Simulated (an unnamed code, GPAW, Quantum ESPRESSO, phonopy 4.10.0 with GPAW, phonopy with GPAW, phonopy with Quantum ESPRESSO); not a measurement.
# NaHf (Pm-3m): zone-centre modes from displaced atoms, part 2 of 2

Aim: the zone-centre modes of NaHf (Pm-3m) from the forces on displaced atoms, in more than one program.

unnamed code; DFT LDA, scalar-relativistic, plane waves, PAW (first level; the others are named where they enter).

So far. Step 2 (A probe with smearing): No gap opens on this mesh, so smearing is kept; the start stands at -8.5 GPa. Step 5 (Tight relaxation): The pressure is down to 0.006 GPa, small enough for phonons. The relaxed cell has a = 3.509 Å (conventional setting).

The structure was built from a prototype and need not be the compound's stable phase.

### 6. Linear response in the unnamed code

Linear response needs no supercell and no finite shift, so it serves as the reference.

input.yaml reads:

```yaml
crystal:
  lattice:
    - [3.5089907194, 0.0, 0.0]
    - [0.0, 3.5089907194, 0.0]
    - [0.0, 0.0, 3.5089907194]
  atoms:
    - { symbol: Hf, position: [0.0, 0.0, 0.0] }
    - { symbol: Na, position: [0.5, 0.5, 0.5] }
kpoints:
  mp_grid: { grid: [10, 10, 10] }
hamiltonian:
  xc: lda
scf:
  occupations: { method: fermi_dirac, width: 0.1 }
output:
  eigenvalues: true
phonons:
  method: dfpt
```

The run is started by

```bash
dft run input.yaml --threads 2 --pin off --max-ram 5120MiB --backend cpu --events-out ev --progress --plain --runs-dir out
```

Numbers of over 12 decimals in the logs are rounded to 6 here.

The log of the run:

```text
[...]
Crystal: 2 atoms, lattice volume = 43.206 Å³
Basis set: ecut = 420 eV, 847 PW (Γ), exchange–correlation on 48×48×48 points (8 copies of the dense FFT grid, shifted against one another)
Bands: 22, of which v1, the nominal top of the filled ones, is band 18 counted from 1 (17 counted from 0)
Symmetry: 48 space group operations
k-points: 126 of 1000 (irreducible under 8 space group operations, time reversal used)
[...]
SCF iter   1: F=—  HF=-16941.318950 eV  |F-HF|=—  |Δ(HF+E_count)|=         —  Δρ=9.49e-3  dr2=3.13e-2  ethr=1.77e-3  ⟨swp⟩=4.5  Hψ=10199  notcnv=0
[...]
SCF iter  11: F=-16941.305535 eV  HF=-16941.305535 eV  |F-HF|=3.64e-12  |Δ(HF+E_count)|=  7.28e-12  Δρ=7.57e-8  dr2=1.68e-12  ethr=1.00e-12  ⟨swp⟩=5.0  Hψ=12026  notcnv=0
SCF 1 converged in 11 iterations: F = -16941.305535 eV  dr2 = 1.68e-12
[...]
DFPT response loops at Γ: preconditioner auto → Kerker (q_TF=auto, 2.634 Å⁻¹) (partly filled bands, converged f_vac=0.000); β = 1.00, the filter's whole step (`scf.mixing.beta` (0.50) is not read by the response loops under this deck's `scf.mixing.preconditioner`; to damp them name `kerker` or `kerker_dos`, under which they read `scf.mixing.beta`, and type it under 1.00, their step now; both keys bind the ground state too); Broyden in place of MSR1
SCF converged after 11 iterations
Free energy (F): -16941.305535 eV
[...]
Internal energy: -16941.239731 eV  (E = F + TS)
E sigma→0 (E₀):  -16941.272633 eV
Entropy (-TS):   -0.065804 eV (-32.902 meV/atom)
Fermi energy:    12.035847 eV
[...]
--- Band table (eV; the first three rows and the last of 126) ---
  k-point 0: bands = [... 14 lower, -0.3651, 6.1887, 11.1081, 11.1081, 15.2143, 15.2143, 15.2143, 19.4306]
  k-point 1: bands = [... 14 lower, -0.3647, 6.3466, 11.1633, 11.1811, 14.9889, 14.9889, 15.2365, 18.8070]
  k-point 2: bands = [... 14 lower, -0.3636, 6.7972, 11.3147, 11.3296, 14.5006, 14.5006, 15.2956, 17.6968]
  k-point 125: bands = [... 14 lower, -0.3748, 11.1253, 11.1253, 11.1253, 15.8527, 15.8527, 15.8527, 16.7157]
--- Phonons (Γ-DFPT): 2 representative perturbations + reference, on 126 of 1000 k-points (Σ response iterations 6) ---
  k mesh reduced under 8 symmetry operations, with k and −k counted as one. Each operation leaves every solved perturbation unchanged. A smaller set is not used because it would not reduce the number of displacements times k-points to solve
  ASR residual: 5.498e-4 → 0.000e0 eV/Å²; symmetrization residual: 3.566e-7 eV/Å²
  ASR residual per site (eV/Å²): 5.50e-4 1.18e-4
  Γ frequencies (cm⁻¹): 0.00 0.00 0.00 234.76 234.76 234.76
  non-analytic LO–TO correction: not included (Born effective charges unavailable; polar crystals: no LO–TO splitting at Γ)
```

It took 17 s on 2 threads of Arm Neoverse V1, shared host; peak memory 0.73 GiB; 33 s of CPU time.

Numbers from this step:

| Property | Result |
| --- | --- |
| sum-rule residual before enforcement | 5.50e-4 eV/Å² |
| highest optical zone-centre mode (no LO-TO term) | 234.8 cm⁻¹ |
| lowest optical zone-centre mode | 234.8 cm⁻¹ |

No LO-TO term; unit eigenvectors of the mass-weighted matrix. Modes at Γ, with each element's share of the kinetic energy:

```
mode  frequency (cm⁻¹)  symmetry  Hf %  Na %
   1               0.0       T1u    89    11
   2               0.0       T1u    89    11
   3               0.0       T1u    89    11
   4             234.8       T1u    11    89
   5             234.8       T1u    11    89
   6             234.8       T1u    11    89
```

Displacements in mode 4 (234.8 cm⁻¹), the largest set to 1:
```
Hf1  0.00  0.00 -0.13
Na2  0.00  0.00  1.00
```

The lowest optical mode at Γ lies at 235 cm⁻¹.

### 7. Forces on displaced atoms, GPAW LDA

At the zone centre all cells move alike, so single atoms of the unit cell are moved, by 0.01 Å along the few directions that symmetry leaves unlike. Plane waves don't move with the atoms and converge with the cutoff; the PAW setups add fixed atomic parts.

This step: DFT LDA, scalar-relativistic, plane waves, GPAW PAW setups (GPAW 26.7.0).

forces.py reads:

```python
import os
import numpy as np
from ase.io import read, write
from gpaw import GPAW, PW, FermiDirac
from glob import glob
from ase.parallel import parprint, world

def calculator(label):
    return GPAW(mode=PW(400), xc='LDA', kpts={'size': (10, 10, 10), 'gamma': True}, occupations=FermiDirac(0.1),
                convergence={'forces': 1e-4, 'density': 1e-7}, maxiter=200, txt=label + '.txt')

forces = []
for name in sorted(glob('POSCAR-*')):
    atoms = read(name, format='vasp')
    atoms.calc = calculator(name.replace('POSCAR', 'disp'))
    forces.append(atoms.get_forces())
    parprint(name, 'energy', round(atoms.get_potential_energy(), 6), 'eV  largest force', round(float(abs(forces[-1]).max()), 5), 'eV/A', flush=True)
if world.rank == 0:
    np.save('forces.npy', np.array(forces))
```

POSCAR reads:

```
Hf Na
 1.0000000000000000
     3.5089907193957832    0.0000000000000000    0.0000000000000000
     0.0000000000000000    3.5089907193957832    0.0000000000000000
     0.0000000000000000    0.0000000000000000    3.5089907193957832
 Hf  Na 
   1   1
Direct
 -0.0000000000000000  0.0000000000000000  0.0000000000000000
  0.4999999999999999  0.4999999999999999  0.4999999999999999
```

displace.py reads:

```python
import phonopy
from phonopy.interface.calculator import read_crystal_structure, write_supercells_with_displacements

cell, info = read_crystal_structure('POSCAR', interface_mode='vasp')
ph = phonopy.Phonopy(cell, supercell_matrix=[1, 1, 1], primitive_matrix='P')
ph.generate_displacements(distance=0.01)
write_supercells_with_displacements('vasp', ph.supercell, ph.supercells_with_displacements)
ph.save('phonopy_disp.yaml')
print(len(ph.supercells_with_displacements), 'displaced supercells of', len(ph.supercell), 'atoms')
```

The run is started by

```bash
python displace.py
mpirun -n 2 gpaw python forces.py
```

The log of the run:

```text
POSCAR-001 energy -7.602895 eV  largest force 0.04138 eV/A
POSCAR-002 energy -7.602895 eV  largest force 0.04138 eV/A
```

The largest force component is 0.041 eV/Å.

### 8. From forces to phonons, GPAW LDA

Forces over shifts give the constants, symmetry fills in the rest, and the drift of the forces is removed so that the acoustic modes vanish at Γ.

phonons.py reads:

```python
import numpy as np
import phonopy

ph = phonopy.load('phonopy_disp.yaml', produce_fc=False, is_nac=False)
f = np.load('forces.npy')
ph.forces = f - f.mean(axis=1, keepdims=True)
ph.produce_force_constants()
ph.symmetrize_force_constants()
ph.run_qpoints([[0, 0, 0]])
print('THz', np.round(ph.qpoints.frequencies[0], 3))
ph.set_irreps([0, 0, 0], degeneracy_tolerance=0.05)
ph.show_irreps()
```

The run is started by

```bash
python phonons.py
```

The log of the run:

```text
THz [-0.     0.     0.     7.047  7.047  7.047]

-------------------------------
  Irreducible representations
-------------------------------
q-point: [0. 0. 0.]
Point group: m-3m
Point group at q-point: m-3m

Original rotation matrices:

     1         2         3         4         5         6
 --------  --------  --------  --------  --------  --------
  1  0  0  -1  0  0   0 -1  0   0  1  0  -1  0  0   1  0  0
  0  1  0   0 -1  0   1  0  0  -1  0  0   0 -1  0   0  1  0
  0  0  1   0  0 -1   0  0  1   0  0 -1   0  0  1   0  0 -1

     7         8         9        10        11        12
 --------  --------  --------  --------  --------  --------
  0  1  0   0 -1  0   1  0  0  -1  0  0   0 -1  0   0  1  0
 -1  0  0   1  0  0   0 -1  0   0  1  0  -1  0  0   1  0  0
  0  0  1   0  0 -1   0  0 -1   0  0  1   0  0 -1   0  0  1

    13        14        15        16        17        18
 --------  --------  --------  --------  --------  --------
 -1  0  0   1  0  0   0  1  0   0 -1  0   0  0  1   0  0 -1
  0  1  0   0 -1  0   1  0  0  -1  0  0   1  0  0  -1  0  0
  0  0 -1   0  0  1   0  0 -1   0  0  1   0  1  0   0 -1  0

    19        20        21        22        23        24
 --------  --------  --------  --------  --------  --------
  0  0  1   0  0 -1   0  0  1   0  0 -1   0  0  1   0  0 -1
  0 -1  0   0  1  0  -1  0  0   1  0  0   0  1  0   0 -1  0
  1  0  0  -1  0  0   0 -1  0   0  1  0  -1  0  0   1  0  0

    25        26        27        28        29        30
 --------  --------  --------  --------  --------  --------
  0  0 -1   0  0  1   0  0 -1   0  0  1   0  0 -1   0  0  1
  1  0  0  -1  0  0   0 -1  0   0  1  0  -1  0  0   1  0  0
  0 -1  0   0  1  0  -1  0  0   1  0  0   0  1  0   0 -1  0

    31        32        33        34        35        36
 --------  --------  --------  --------  --------  --------
  0  0 -1   0  0  1   0  1  0   0 -1  0   1  0  0  -1  0  0
[...]
37        38        39        40        41        42
 --------  --------  --------  --------  --------  --------
[...]
43        44        45        46        47        48
 --------  --------  --------  --------  --------  --------
[...]
Transformation matrix:

 1.000  0.000  0.000
 0.000  1.000  0.000
 0.000  0.000  1.000

Rotation matrices after transformation matrix:

     E         i        C4        S4       C4^2       sgh
 --------  --------  --------  --------  --------  --------
[...]
C4        S4       C4^2       sgh       C2        sgd
 --------  --------  --------  --------  --------  --------
[...]
C4^2       sgh       C2        sgd       C3        S6
 --------  --------  --------  --------  --------  --------
[...]
C2        sgd       C3        S6        C4        S4
 --------  --------  --------  --------  --------  --------
[...]
C3        S6        C2        sgd       C3        S6
 --------  --------  --------  --------  --------  --------
[...]
C4        S4        C3        S6        C4        S4
 --------  --------  --------  --------  --------  --------
[...]
0  1  0   0 -1  0   0  0  1   0  0 -1   0  0  1   0  0 -1
  1  0  0  -1  0  0   1  0  0  -1  0  0   0 -1  0   0  1  0

    C3        S6        C2        sgd       C3        S6
 --------  --------  --------  --------  --------  --------
  0 -1  0   0  1  0  -1  0  0   1  0  0   0 -1  0   0  1  0
  0  0  1   0  0 -1   0  0  1   0  0 -1   0  0 -1   0  0  1
 -1  0  0   1  0  0   0  1  0   0 -1  0   1  0  0  -1  0  0

    C2        sgd       C3        S6        C4        S4
 --------  --------  --------  --------  --------  --------
 -1  0  0   1  0  0   0  1  0   0 -1  0   1  0  0  -1  0  0
  0  0 -1   0  0  1   0  0 -1   0  0  1   0  0 -1   0  0  1
  0 -1  0   0  1  0  -1  0  0   1  0  0   0  1  0   0 -1  0

Character table:

  1 (  -0.000): T1u
    ( 3,   0.0) ( 3, 180.0) ( 1,   0.0) ( 1, 180.0) ( 1, 180.0) ( 1,   0.0)
    ( 1,   0.0) ( 1, 180.0) ( 1, 180.0) ( 1,   0.0) ( 1, 180.0) ( 1,   0.0)
    ( 1, 180.0) ( 1,   0.0) ( 1, 180.0) ( 1,   0.0) ( 0,   0.0) ( 0,   0.0)
    ( 1, 180.0) ( 1,   0.0) ( 0,   0.0) ( 0,   0.0) ( 1,   0.0) ( 1, 180.0)
    ( 0,   0.0) ( 0,   0.0) ( 1, 180.0) ( 1,   0.0) ( 0,   0.0) ( 0,   0.0)
    ( 1,   0.0) ( 1, 180.0) ( 0,   0.0) ( 0,   0.0) ( 1,   0.0) ( 1, 180.0)
    ( 0,   0.0) ( 0,   0.0) ( 1, 180.0) ( 1,   0.0) ( 0,   0.0) ( 0,   0.0)
    ( 1, 180.0) ( 1,   0.0) ( 0,   0.0) ( 0,   0.0) ( 1,   0.0) ( 1, 180.0)

  4 (   7.047): T1u
    ( 3,   0.0) ( 3, 180.0) ( 1,   0.0) ( 1, 180.0) ( 1, 180.0) ( 1,   0.0)
    ( 1,   0.0) ( 1, 180.0) ( 1, 180.0) ( 1,   0.0) ( 1, 180.0) ( 1,   0.0)
    ( 1, 180.0) ( 1,   0.0) ( 1, 180.0) ( 1,   0.0) ( 0,   0.0) ( 0,   0.0)
    ( 1, 180.0) ( 1,   0.0) ( 0,   0.0) ( 0,   0.0) ( 1,   0.0) ( 1, 180.0)
    ( 0,   0.0) ( 0,   0.0) ( 1, 180.0) ( 1,   0.0) ( 0,   0.0) ( 0,   0.0)
    ( 1,   0.0) ( 1, 180.0) ( 0,   0.0) ( 0,   0.0) ( 1,   0.0) ( 1, 180.0)
    ( 0,   0.0) ( 0,   0.0) ( 1, 180.0) ( 1,   0.0) ( 0,   0.0) ( 0,   0.0)
    ( 1, 180.0) ( 1,   0.0) ( 0,   0.0) ( 0,   0.0) ( 1,   0.0) ( 1, 180.0)
```

Numbers from this step:

```yaml
highest_optical_zone_centre_mode_no_lo_to_term: 235.1 cm⁻¹
lowest_optical_zone_centre_mode: 235.1 cm⁻¹
```

No LO-TO term; unit eigenvectors of the mass-weighted matrix. The modes at Γ (shares of kinetic energy by element, %):

```
mode  frequency (cm⁻¹)  symmetry  Hf %  Na %
   1               0.0       T1u    89    11
   2               0.0       T1u    89    11
   3               0.0       T1u    89    11
   4             235.0       T1u    11    89
   5             235.0       T1u    11    89
   6             235.0       T1u    11    89
```

The highest optical mode goes from 234.8 cm⁻¹ in the first level to 235.1 cm⁻¹ in the same cell.

### 9. The two compared: unnamed-code LDA and GPAW LDA 400

Modes are matched by rank at each shared wavevector, so modes of unlike symmetry can be paired where their order differs.

Numbers from this step:

```yaml
root_mean_square_difference: 0.29 cm⁻¹
largest_difference: 0.29 cm⁻¹
```

Mode numbers are those of the first run; the acoustic modes at Γ are left out. Frequencies side by side, by row:

```
q (reciprocal lattice)  mode  unnamed LDA (cm⁻¹)  GPAW LDA 400 (cm⁻¹)
                 0 0 0     4              234.8                235.1
                 0 0 0     5              234.8                235.1
                 0 0 0     6              234.8                235.1
```

The largest difference on the solved modes is 0.29 cm⁻¹, 0.12 % of the first level's highest frequency.

### 10. The ladder

Results and cost are set side by side.

Optical modes at the zone centre, no LO-TO term. Levels:

```
       level  volume (Å³/atom)  highest (cm⁻¹)  median (cm⁻¹)  lowest optical (cm⁻¹)  imaginary modes  CPU time (s)
  unnamed-code LDA              21.6           234.8          234.8                  234.8                0          32.6
GPAW LDA 400              21.6           235.1          235.1                  235.1                0             –
```

The highest mode spans 234.8 to 235.1 cm⁻¹ over the rows.

### 11. Summary of results

```json
{"space group after relaxation": "Pm-3m", "volume per atom": "21.6 Å³", "highest and lowest optical mode, unnamed-code LDA": "235 and 235 cm⁻¹", "highest and lowest optical mode, GPAW LDA 400": "235 and 235 cm⁻¹", "highest optical zone-centre mode (no LO-TO term) (first level)": "234.8 cm⁻¹"}
```

What this shows: With unnamed-code LDA the optical modes of NaHf at the zone centre lie at 235 cm⁻¹, so it is stable at Γ. In the first level's cell, GPAW LDA 400 misses unnamed-code LDA by 0.12 % of its highest frequency (root mean square). Where modes are paired by rank, a crossing of modes can hide larger changes than these shares show. Run on this crystal but set aside and not shown: Quantum ESPRESSO LDA (its cell was relaxed at a cutoff where Pulay stress shrinks it; it missed the first level by 0.37 % in the root mean square); CP2K LDA DZVP-MOLOPT-SR-GTH (Gaussian sets with semicore s-block shells gave wrong forces in tests; it missed the first level by 58 % in the root mean square). No row of the table has an imaginary mode at the zone centre; other wavevectors were not solved. These are harmonic frequencies at zero temperature: anharmonic shifts and linewidths and thermal expansion are left out. Spin-orbit coupling is left out, which can matter for the heavy elements here. In a metal the frequencies hang on the k mesh and the smearing, most of all near Kohn anomalies. The runs are without spin polarisation, although the cell has an odd electron count or an open d or f shell, so a magnetic state was not tested. The structure is a hypothetical one, built on a prototype. The electrons are smeared by 0.1 eV in the forces, which acts like an electron temperature; in a metal or semimetal, modes can move by several per cent with it and with the k mesh.

[Host names and launcher messages were left out of these logs when they were recorded.]

[Logs are printed without paths, hosts, clocks, repeated set-up lines and the standing remarks that a program may print on its own settings, such as how far it seeks lower states.]

[Hosts, paths, dates, database ids (printed as entryN), source tags and the programs' standing remarks are cut or masked in the printed files.]

[This study's Quantum ESPRESSO runs used version 7.5.]
